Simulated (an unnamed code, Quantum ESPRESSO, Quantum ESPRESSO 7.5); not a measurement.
## Al2SSe, 1 layer: biaxial strain by an ASE script

Aim: band edges, gap and stiffness of Al2SSe, 1 layer under biaxial strain.

Calculated with Quantum ESPRESSO 7.5; plane-wave DFT, PBE, GBRV ultrasoft pseudopotentials (geometry by the unnamed code with PAW datasets; geometry under PBE).

## 1. Set-up

The cell holds 4 atoms: 1 Se, 2 Al and 1 S. Its edges and angles: a = 3.689 Å, b = 3.689 Å, c = 19.451 Å, α = 90.0°, β = 90.0°, γ = 120.0°. It derives from Al2SSe. Vacuum lies along c.

## 2. Relaxation with the unnamed code

A relaxation in the unnamed code fixes the structure of this slab for the runs on it.

Contents of input.yaml:

```yaml
crystal:
  lattice:
    - [3.6894, 0.0, 0.0]
    - [-1.8447, 3.1951141247, 0.0]
    - [0.0, 0.0, 19.4508750197]
  atoms:
    - { symbol: Se, position: [0.3333333333, 0.6666666667, 0.3855867663] }
    - { symbol: Al, position: [0.0, 0.0, 0.4467724923] }
    - { symbol: Al, position: [0.0, 0.0, 0.5711884889] }
    - { symbol: S, position: [0.3333333333, 0.6666666667, 0.6144132337] }
kpoints:
  mp_grid: { grid: [12, 12, 1] }
hamiltonian:
  xc: pbe
scf:
  occupations: { method: fermi_dirac, width: 0.05 }
  convergence: { dr2_threshold: 1.0e-08 }
efield:
  axis: 3
  dipole_correction: true
  ramp_position: 0.97
  ramp_width: 0.04
relax:
  f_tol: 0.01
  cell: { fix: [c, alpha, beta] }
output:
  write_potential: true
  write_density: true
  volumetric_format: npy
```

Launch:

```bash
$ dft run input.yaml --threads 2 --pin off --max-ram 4096MiB --backend cpu --events-out ev --progress --plain --runs-dir out
```

Numbers of over 12 decimals in the logs are rounded to 6 here.

Log:

```text
Warning: relax.cell: scf.convergence.dr2_threshold = 1e-8 eV is looser than the 4e-10 eV advised for a relaxation that steers and ends on the stress (1e-10 eV for each atom of the cell: 4). What an SCF threshold leaves in a stress goes as its square root, and in the free energy as the threshold itself, and one threshold admits the most on a small cell: [figures from the program's tests cut] Set scf.convergence.dr2_threshold to 4e-10 eV or tighter. The threshold is an SCF's pass mark: one that does not reach it within its budget of iterations ends unconverged, or closes short of it on a stop that the run arms, and scf.convergence.dr2_threshold's page says what that costs each kind of run
Engine: dft, aarch64-unknown-linux-gnu
Pseudopotentials: kind: paw
Pseudopotential: Se, paw, valence charge 16, recommended cutoff 420 eV (normal), Se.paw
Pseudopotential: Al, paw, valence charge 3, recommended cutoff 420 eV (normal), Al.paw
Pseudopotential: S, paw, valence charge 6, recommended cutoff 420 eV (normal), S.paw
Functional definition: PBE
  parameter kappa = 0.804
  parameter beta = 0.066725
  exchange = pbe_x(kappa = kappa, mu = beta*pi^2/3)
  correlation = pbe_c(beta = beta)
Crystal: 4 atoms, lattice volume = 229.288 Å³
Basis set: ecut = 420 eV, 4469 PW (Γ), exchange–correlation on 50×50×270 points (8 copies of the dense FFT grid, shifted against one another)
Bands: 18, of which v1, the nominal top of the filled ones, is band 14 counted from 1 (13 counted from 0)
Symmetry: 6 space group operations
Space group: P3m1 (ITA 156), of the structure as read, at distance tolerance 6.1e-5 Å
k-points: 19 of 144 (time reversal used)
Non-local potential: Se, projectors of the file, l = 0: 2, l = 1: 2, l = 2: 3, l = 3: 1
Non-local potential: Al, projectors of the file, l = 0: 2, l = 1: 2, l = 2: 1
Non-local potential: S, projectors of the file, l = 0: 2, l = 1: 2, l = 2: 2
PAW form: soft (Blöchl's): semilocal exchange-correlation on the pseudo side does not see the compensation charge
PAW one-centre angular grid: Se, 590 points (default); XC on 64 Gauss nodes
PAW one-centre angular grid: Al, 110 points (default); XC on 64 Gauss nodes
PAW one-centre angular grid: S, 110 points (default); XC on 64 Gauss nodes
Initial density: superposition of atomic densities (neutral atoms: chi_scale 0, normalization atom), corrected by the library's trained network
Initial wavefunctions: pseudopotential atomic-orbital guess
Functional: x = pbe(κ = 0.804, μ = 0.219515), c = pbe(β = 0.066725)
SCF iter   1: F=—  HF=-7449.074946 eV  |F-HF|=—  |Δ(HF+E_count)|=         —  Δρ=1.56e-3  dr2=1.47e-2  ethr=1.77e-3  p=0.034 e·Å  D=2.69e-2 V/Å  ΔV_dip=-0.52 eV  dr2_dipole=3.12e-6  V_vac-E_F(+/−)=4.62/5.15 eV  ⟨swp⟩=8.7  Hψ=2292  notcnv=0
efield: sawtooth ramp at fractional position 0.9700 (set: `efield.ramp_position`, or a place that a band, a saddle search or an elastic batch's reference lends), width 0.0400; the density the first Hamiltonian is built on has a dipole p = 0.034 e·Å; the dipole correction subtracts the counter field D = 2.69e-2 V/Å, which shifts the + side's vacuum level by -0.52 eV against the − side's; the planar-averaged density in the ramp window peaks in size at 2.6e-5 e/Å³
preconditioner: auto → none  [insulator: Δε(μ)=1.632 eV  Ē_g=9.250 eV  σ=0.050 eV  W_gap=1.00  n_scr=10 (ndim 8)  ℏωp=10.4 eV  f_vac=0.580  D(μ)=0.00/eV (n_scr^D=0)  ε∞_Penn≈2.3]
SCF iter   2: F=—  HF=-7449.076074 eV  |F-HF|=—  |Δ(HF+E_count)|=   1.13e-3  Δρ=9.03e-4  dr2=1.00e-2  ethr=5.24e-5  p=0.035 e·Å  D=2.80e-2 V/Å  ΔV_dip=-0.54 eV  dr2_dipole=9.07e-6  V_vac-E_F(+/−)=4.50/5.04 eV  ⟨swp⟩=2.8  Hψ=712  notcnv=0
SCF iter   3: F=—  HF=-7449.074381 eV  |F-HF|=—  |Δ(HF+E_count)|=   1.69e-3  Δρ=4.39e-4  dr2=9.35e-4  ethr=3.58e-5  p=0.037 e·Å  D=2.88e-2 V/Å  ΔV_dip=-0.56 eV  dr2_dipole=1.24e-4  V_vac-E_F(+/−)=4.58/5.14 eV  ⟨swp⟩=2.1  Hψ=514  notcnv=0
SCF iter   4: F=—  HF=-7449.074810 eV  |F-HF|=—  |Δ(HF+E_count)|=   4.29e-4  Δρ=2.64e-4  dr2=6.72e-4  ethr=3.34e-6  p=0.029 e·Å  D=2.32e-2 V/Å  ΔV_dip=-0.45 eV  dr2_dipole=2.27e-4  V_vac-E_F(+/−)=4.62/5.07 eV  ⟨swp⟩=2.0  Hψ=428  notcnv=0
SCF iter   5: F=—  HF=-7449.074848 eV  |F-HF|=—  |Δ(HF+E_count)|=   3.77e-5  Δρ=1.36e-4  dr2=3.72e-5  ethr=2.40e-6  p=0.033 e·Å  D=2.62e-2 V/Å  ΔV_dip=-0.51 eV  dr2_dipole=4.17e-6  V_vac-E_F(+/−)=4.59/5.10 eV  ⟨swp⟩=1.9  Hψ=411  notcnv=0
SCF iter   6: F=—  HF=-7449.074934 eV  |F-HF|=—  |Δ(HF+E_count)|=   8.60e-5  Δρ=3.83e-5  dr2=2.91e-6  ethr=1.33e-7  p=0.032 e·Å  D=2.53e-2 V/Å  ΔV_dip=-0.49 eV  dr2_dipole=2.19e-7  V_vac-E_F(+/−)=4.60/5.09 eV  ⟨swp⟩=2.2  Hψ=491  notcnv=0
SCF iter   7: F=—  HF=-7449.074963 eV  |F-HF|=—  |Δ(HF+E_count)|=   2.94e-5  Δρ=8.78e-6  dr2=1.63e-7  ethr=1.04e-8  p=0.032 e·Å  D=2.51e-2 V/Å  ΔV_dip=-0.49 eV  dr2_dipole=3.76e-12  V_vac-E_F(+/−)=4.60/5.09 eV  ⟨swp⟩=2.0  Hψ=511  notcnv=0
SCF iter   8: F=-7449.074963 eV  HF=-7449.074963 eV  |F-HF|=1.85e-8  |Δ(HF+E_count)|=   2.06e-7  Δρ=1.52e-6  dr2=6.23e-9  ethr=3.57e-11  p=0.032 e·Å  D=2.51e-2 V/Å  ΔV_dip=-0.49 eV  dr2_dipole=2.97e-10  V_vac-E_F(+/−)=4.60/5.09 eV  ⟨swp⟩=8.1  Hψ=2433  notcnv=0
SCF 1 converged in 8 iterations: F = -7449.074963 eV  dr2 = 6.23e-9
  greatest PAW one-centre occupation: 1.000 electrons in one spin orbital (limit 2), on the Se atom at site 0 (counted from 0), in its partial waves of l = 2
relax step   1: F+E_penalty+E_count = -7449.07496328 eV  Δ(F+E_penalty+E_count) = +0.000e0 eV  max|allowed force component| = 1.304e0 eV/Å  Δτ_max = 0.0000 Å  P = +1.765 GPa  Ω = 229.288 Å³  fix = [c, alpha, beta]  reactions: c +3.177 GPa  (8 SCF iters, accepted)
Crystal: 4 atoms, lattice volume = 227.177 Å³
Basis set: ecut = 420 eV, 4433 PW (Γ), exchange–correlation on 50×50×270 points (8 copies of the dense FFT grid, shifted against one another)
Initial density: handed on by an earlier stage of this run
Initial wavefunctions: those handed on with the density
iter 1 solved again at ethr=5.27e-4 eV; its pass at ethr=3.10e-3 eV (dr2=1.47e-1 eV) is discarded
SCF iter   1: F=—  HF=-7449.320523 eV  |F-HF|=—  |Δ(HF+E_count)|=         —  Δρ=5.46e-3  dr2=1.43e-1  ethr=5.27e-4  p=0.031 e·Å  D=2.51e-2 V/Å  ΔV_dip=-0.49 eV  dr2_dipole=9.08e-3  V_vac-E_F(+/−)=4.56/5.04 eV  ⟨swp⟩=1.1  Hψ=2525  notcnv=0
[...]
SCF iter   3: F=—  HF=-7449.298152 eV  |F-HF|=—  |Δ(HF+E_count)|=   2.58e-3  Δρ=4.19e-4  dr2=8.39e-4  ethr=1.55e-5  p=-0.001 e·Å  D=-1.13e-3 V/Å  ΔV_dip=0.02 eV  dr2_dipole=2.78e-4  V_vac-E_F(+/−)=4.96/4.94 eV  ⟨swp⟩=2.5  Hψ=614  notcnv=0
SCF iter   4: F=—  HF=-7449.298009 eV  |F-HF|=—  |Δ(HF+E_count)|=   1.43e-4  Δρ=2.44e-4  dr2=1.97e-4  ethr=3.00e-6  p=-0.006 e·Å  D=-5.12e-3 V/Å  ΔV_dip=0.10 eV  dr2_dipole=2.38e-5  V_vac-E_F(+/−)=4.99/4.89 eV  ⟨swp⟩=1.9  Hψ=443  notcnv=0
SCF iter   5: F=—  HF=-7449.297985 eV  |F-HF|=—  |Δ(HF+E_count)|=   2.38e-5  Δρ=5.16e-5  dr2=4.32e-6  ethr=7.03e-7  p=-0.005 e·Å  D=-4.32e-3 V/Å  ΔV_dip=0.08 eV  dr2_dipole=4.56e-8  V_vac-E_F(+/−)=4.99/4.91 eV  ⟨swp⟩=2.0  Hψ=425  notcnv=0
SCF iter   6: F=—  HF=-7449.297945 eV  |F-HF|=—  |Δ(HF+E_count)|=   4.08e-5  Δρ=1.23e-5  dr2=2.57e-7  ethr=1.54e-8  p=-0.005 e·Å  D=-4.18e-3 V/Å  ΔV_dip=0.08 eV  dr2_dipole=1.97e-9  V_vac-E_F(+/−)=4.99/4.91 eV  ⟨swp⟩=2.0  Hψ=497  notcnv=0
SCF iter   7: F=-7449.297945 eV  HF=-7449.297945 eV  |F-HF|=3.55e-11  |Δ(HF+E_count)|=   6.24e-9  Δρ=2.45e-6  dr2=8.80e-9  ethr=3.57e-11  p=-0.005 e·Å  D=-4.19e-3 V/Å  ΔV_dip=0.08 eV  dr2_dipole=1.43e-11  V_vac-E_F(+/−)=4.99/4.91 eV  ⟨swp⟩=8.0  Hψ=2393  notcnv=0
SCF 3 converged in 7 iterations: F = -7449.297945 eV  dr2 = 8.80e-9
relax step   3: F+E_penalty+E_count = -7449.29794458 eV  Δ(F+E_penalty+E_count) = -5.424e-3 eV  max|allowed force component| = 4.286e-2 eV/Å  Δτ_max = 0.0303 Å  P = +0.058 GPa  Ω = 227.476 Å³  energy of the carried Pulay correction = +1.053e-4 eV  fix = [c, alpha, beta]  reactions: c +0.069 GPa  (7 SCF iters, accepted)
[...]
relax step   4: F+E_penalty+E_count = -7449.29809773 eV  Δ(F+E_penalty+E_count) = -1.532e-4 eV  max|allowed force component| = 6.347e-3 eV/Å  Δτ_max = 0.0030 Å  P = +0.010 GPa  Ω = 227.845 Å³  energy of the carried Pulay correction = +8.379e-5 eV  fix = [c, alpha, beta]  reactions: c +0.013 GPa  (6 SCF iters, accepted)
Initial wavefunctions: pseudopotential atomic-orbital guess (no wavefunctions were taken with the density)
iter 1 solved again at ethr=8.59e-7 eV; its pass at ethr=3.10e-3 eV (dr2=2.41e-4 eV) is discarded
SCF iter   1: F=—  HF=-7449.298060 eV  |F-HF|=—  |Δ(HF+E_count)|=         —  Δρ=3.47e-6  dr2=1.62e-8  ethr=8.59e-7  p=-0.005 e·Å  D=-3.75e-3 V/Å  ΔV_dip=0.07 eV  dr2_dipole=3.71e-10  V_vac-E_F(+/−)=4.98/4.91 eV  ⟨swp⟩=3.4  Hψ=3250  notcnv=0
efield: sawtooth ramp at fractional position 0.9700 (set: `efield.ramp_position`, or a place that a band, a saddle search or an elastic batch's reference lends), width 0.0400; the density the first Hamiltonian is built on has a dipole p = -0.005 e·Å; the dipole correction subtracts the counter field D = -3.75e-3 V/Å, which shifts the + side's vacuum level by +0.07 eV against the − side's; the planar-averaged density in the ramp window peaks in size at 7.1e-6 e/Å³
eigensolver tolerance schedule: the retry pair's looser diagonalisation over-reported the residual by 14817.49 of it (diagonalisation noise at an unbounded share of the residual, at the tolerance the schedule requests for it); recorded, not acted on — ethr = c·dr2/N_el stays at c = 1.0e-1
preconditioner: auto → none  [insulator: Δε(μ)=2.036 eV  Ē_g=9.066 eV  σ=0.050 eV  W_gap=1.00  n_scr=10 (ndim 8)  ℏωp=10.4 eV  f_vac=0.565  D(μ)=0.00/eV (n_scr^D=0)  ε∞_Penn≈2.3]
SCF iter   2: F=—  HF=-7449.298020 eV  |F-HF|=—  |Δ(HF+E_count)|=   3.95e-5  Δρ=1.75e-6  dr2=1.75e-8  ethr=5.80e-11  p=-0.005 e·Å  D=-3.73e-3 V/Å  ΔV_dip=0.07 eV  dr2_dipole=5.47e-9  V_vac-E_F(+/−)=4.98/4.91 eV  ⟨swp⟩=3.9  Hψ=866  notcnv=0
SCF iter   3: F=—  HF=-7449.298020 eV  |F-HF|=—  |Δ(HF+E_count)|=   4.15e-9  Δρ=1.47e-6  dr2=2.09e-8  ethr=5.80e-11  p=-0.005 e·Å  D=-3.76e-3 V/Å  ΔV_dip=0.07 eV  dr2_dipole=9.09e-9  V_vac-E_F(+/−)=4.98/4.90 eV  ⟨swp⟩=2.0  Hψ=418  notcnv=0
SCF iter   4: F=-7449.298020 eV  HF=-7449.298020 eV  |F-HF|=1.19e-9  |Δ(HF+E_count)|=   2.37e-9  Δρ=7.61e-7  dr2=6.73e-10  ethr=3.57e-11  p=-0.005 e·Å  D=-3.75e-3 V/Å  ΔV_dip=0.07 eV  dr2_dipole=2.27e-11  V_vac-E_F(+/−)=4.98/4.91 eV  ⟨swp⟩=8.9  Hψ=2352  notcnv=0
SCF 5 converged in 4 iterations: F = -7449.298020 eV  dr2 = 6.73e-10
relax step   5: F+E_penalty+E_count = -7449.29802047 eV  Δ(F+E_penalty+E_count) = +7.726e-5 eV  max|allowed force component| = 6.385e-3 eV/Å  Δτ_max = 0.0000 Å  P = +0.010 GPa  Ω = 227.845 Å³  fix = [c, alpha, beta]  reactions: c +0.013 GPa  stress off target by 7.67e-3 GPa on what of the cell is left free  SCF on the basis re-selected at this cell (its energy is not comparable with the rows above)  (4 SCF iters)
basis re-selected at this cell: Δ(F+E_penalty+E_count) = +7.726e-5 eV, ΔP = -0.001 GPa vs the last step (what re-selecting the basis moved, of the pressure what is left beyond the Pulay correction that the steps carried, after the strain that the cell walked since its last selection, with what the two solves' SCF thresholds leave and, on support functions, any second-order correction that the steps lacked; it is no m [...]
SCF converged after 4 iterations
Free energy (F): -7449.298020 eV
Harris-Foulkes:  -7449.298020 eV  (|F-HF|=1.19e-9)
Internal energy: -7449.298020 eV  (E = F + TS)
E sigma→0 (E₀):  -7449.298020 eV
Fermi energy:    -0.559035 eV
Dipole field:    D = -0.003742 V/Å  (p = -0.004712 e·Å, saw-weighted, corrected)
Work function:   Φ+ = 4.9780 eV   Φ− = 4.9052 eV
Levels:          The Fermi level and band energies are counted from a zero that moves with the ramp; work functions are not
--- Per-component energies (eV) ---
  E_band       = -598.367816
  E_kinetic    = 270.104374
  E_local      = -11105.730757  (includes V_loc(G=0)·N_el)
  E_nonlocal   = -546.987530
  E_hartree    = 5409.754571
  E_xc         = -280.123970
  E_vxc        = -242.542455  (∫ρ·V_xc dr)
  E_paw        = -3445.961431  (= ΣΔE_a)
  E_vpaw       = 207.343400  (= ΣTr[D̂ρ^β])
  E_aug_tail   = -0.000590  (compensation charges beyond the density's cutoff)
  E_efield     = 0.000009  (sawtooth field / dipole correction)
  E_vefield    = -0.063473  (∫n·V_field dr)
  E_ewald      = 2249.647304
  E_smearing   = -0.000000  (= −TS)
  E_closure    = -0.000000  (closes the sum)
  Σ components = -7449.298020   (vs F -7449.298020, Δ=0.00e0)
--- Forces (eV/Å), atoms counted from 1 ---
  atom   1  Se     0.00000000    -0.00000000    -0.00638468
  atom   2  Al     0.00000000     0.00000000     0.00159476
  atom   3  Al    -0.00000000     0.00000000     0.00571033
  atom   4  S      0.00000000    -0.00000000    -0.00092038
  max |Σ_I F_I| component: 1.93e-8 eV/Å
--- Stress (GPa, compression-positive) ---
        0.007673      -0.000000      -0.000000
       -0.000000       0.007673      -0.000000
       -0.000000      -0.000000       0.013496
  P = ⅓ Tr σ = 0.0096 GPa (0.096 kbar)
--- Band table (eV; the first three rows and the last of 19) ---
  k-point 0: bands = [... 10 lower, -3.1693, -1.9732, -1.9732, -1.8178, 1.3686, 2.3158, 3.6398, 3.6398]
  k-point 1: bands = [... 10 lower, -3.2487, -2.5088, -2.0802, -1.7270, 1.7404, 2.7020, 3.3210, 3.7829]
  k-point 2: bands = [... 10 lower, -3.4874, -3.4502, -2.3451, -1.6458, 2.1478, 2.4962, 3.6838, 3.8751]
  k-point 18: bands = [... 10 lower, -5.2516, -3.8308, -3.1359, -2.4342, 0.5159, 2.7553, 2.8646, 3.7755]
--- Relaxed structure (4 steps of the walk, 4 accepted, 1 SCFs on fresh bases) ---
  F+E_penalty+E_count = -7449.29802047 eV   max|allowed force component| = 6.385e-3 eV/Å   (the final SCF, on the basis selected at the relaxed cell)
  cell:  # Å, volume = 227.8448 Å³
    - [3.677771, 0.0, 0]
    - [-1.838885, 3.185043, 0]
    - [0, 0, 19.4508750197]
  atoms:
    - { symbol: Se, position: [0.333333, 0.666667, 0.378143] }
    - { symbol: Al, position: [-4.374606774078168e-18, -3.700743415524894e-17, 0.440300] }
    - { symbol: Al, position: [1.5701901430077307e-18, -3.700743415524894e-17, 0.573512] }
    - { symbol: S, position: [0.333333, 0.666667, 0.626006] }
```

Wall time 31 s (2 threads of Arm Neoverse N1, shared host); peak memory 0.46 GiB.

Relaxation path:

| step | energy less that of the first step (eV) | largest force component (eV/Å) | pressure (GPa) | volume (Å³) |
| --- | --- | --- | --- | --- |
| 1 | 0.0000 | 1.3040 | 1.77 | 229.29 |
| 2 | -0.2176 | 0.2357 | 0.29 | 227.18 |
| 3 | -0.2230 | 0.0429 | 0.06 | 227.48 |
| 4 | -0.2231 | 0.0063 | 0.01 | 227.84 |
| 5* | -0.2231 | 0.0064 | 0.01 | 227.84 |

Relaxation steps marked * repeat the geometry before them on a plane-wave basis chosen anew for their cell, so energy and pressure can jump there.

Forces are held to the 6 operations that the run works with; a distortion that breaks them can't arise in this run.

| cell as run | before | after | change |
| --- | --- | --- | --- |
| a (Å) | 3.689 | 3.678 | -0.3 % |
| b (Å) | 3.689 | 3.678 | -0.3 % |

The atoms that moved most (Å, along periodic axes as changes of fractional coordinates times the final cell, across vacuum about the mean position):

| atom | dx | dy | dz | length |
| --- | --- | --- | --- | --- |
| S4 | 0.000 | 0.000 | 0.225 | 0.225 |
| Se1 | 0.000 | 0.000 | -0.145 | 0.145 |
| Al2 | 0.000 | 0.000 | -0.126 | 0.126 |
| Al3 | 0.000 | 0.000 | 0.045 | 0.045 |

Final coordinates:

```xyz
4
Lattice="3.6778 0.0000 0.0000 -1.8389 3.1850 0.0000 0.0000 0.0000 19.4509" Properties=species:S:1:pos:R:3
Se    0.0000    2.1234    7.3552
Al    0.0000    0.0000    8.5642
Al    0.0000    0.0000   11.1553
S     0.0000    2.1234   12.1764
```

Numbers from this step:

```
free energy                                                      : -7449.2980 eV
Fermi energy                                                     : -0.5590 eV
gap by band count                                                : 2.037 eV
symmetry operations                                              : 6
dipole along the normal                                          : -0.004712 e·Å
vacuum level at the upper face over a Fermi level inside the gap : 4.978 eV
vacuum level at the lower face over a Fermi level inside the gap : 4.905 eV
```

[end of part 1 of 3]

[Logs are printed without paths, hosts, clocks, repeated set-up lines and the standing remarks that a program may print on its own settings, such as how far it seeks lower states.]

[Hosts, paths, dates, database ids (printed as entryN), source tags and the programs' standing remarks are cut or masked in the printed files.]

[Maps of the electrostatic potential energy from the unnamed code leave out the sawtooth potential of an applied field or a dipole correction, so their vacuum need not be flat; planar profiles and work functions include it.]
